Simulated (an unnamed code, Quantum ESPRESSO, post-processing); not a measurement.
Records of electronic-structure calculations.

Ballistic transmission: 3 layers of LiF(001) between Al(100) leads. The cell holds 19 atoms: 13 Al, 3 F and 3 Li. Its edges and angles: a = 2.857 Å, b = 2.857 Å, c = 32.840 Å, α = 90.0°, β = 90.0°, γ = 90.0°. It derives from LiF. Regions: left lead, 6 atoms (6 Al); channel, 7 atoms (3 F, 3 Li and 1 Al); right lead, 6 atoms (6 Al). The structure is stacked along c, and the current runs across the ab planes. The calculation used plane-wave DFT, LDA, GBRV ultrasoft pseudopotentials (and 3 further levels or steps) in Quantum ESPRESSO 7.5, the unnamed code and post-processing, with cutoff 40 Ry, smearing, Marzari-Vanderbilt smearing, smearing width 0.01 Ry, SCF threshold 1.00e-7 Ry, gbrv-lda-1.5 potentials, 8×8×1 k-mesh, 3 layers in one of its runs. The conductance from T at the Fermi level, a cell (G₀ = 2e²/h) is 1.6e-4 G₀ and the conductance per area is 0.156 S/μm². The lead channels per spin are 1.70 and the the same conductance by the unnamed code is 1.7e-4 G₀. The junction conducts 1.6e-4 G₀ a cell at the Fermi level (LDA, GBRV ultrasoft). At the Fermi level the junction passes 0.0096 % of what the leads offer, the tunnelling regime. This run has no spin polarisation although its electron count is odd. Points with over 2.5 times the mean carry 66 % of T, so the mean leans on few points, and the mesh was not tested. The geometry is as built, not relaxed, and the leads are short. A semilocal barrier gap is too small, so real barriers mostly pass less.

Measured cost of this study's runs, whether or not they are used above (LDA, Li3Al13F3, 19 atoms), on shared hosts:

| program | run | k-mesh | cutoff | hardware | wall time |
| --- | --- | --- | --- | --- | --- |
| unnamed code | SCF and transmission | 8×8×1 | 420 eV | 2 threads of Arm Neoverse N1 | 47 s |

Each time is that of one step. Some steps read the files of earlier runs, which need not all be listed here.

[Hosts, paths, dates, database ids (printed as entryN), source tags and the programs' standing remarks are cut or masked in the printed files.]

[Maps of the electrostatic potential energy from the unnamed code leave out the sawtooth potential of an applied field or a dipole correction, so their vacuum need not be flat; planar profiles and work functions include it.]
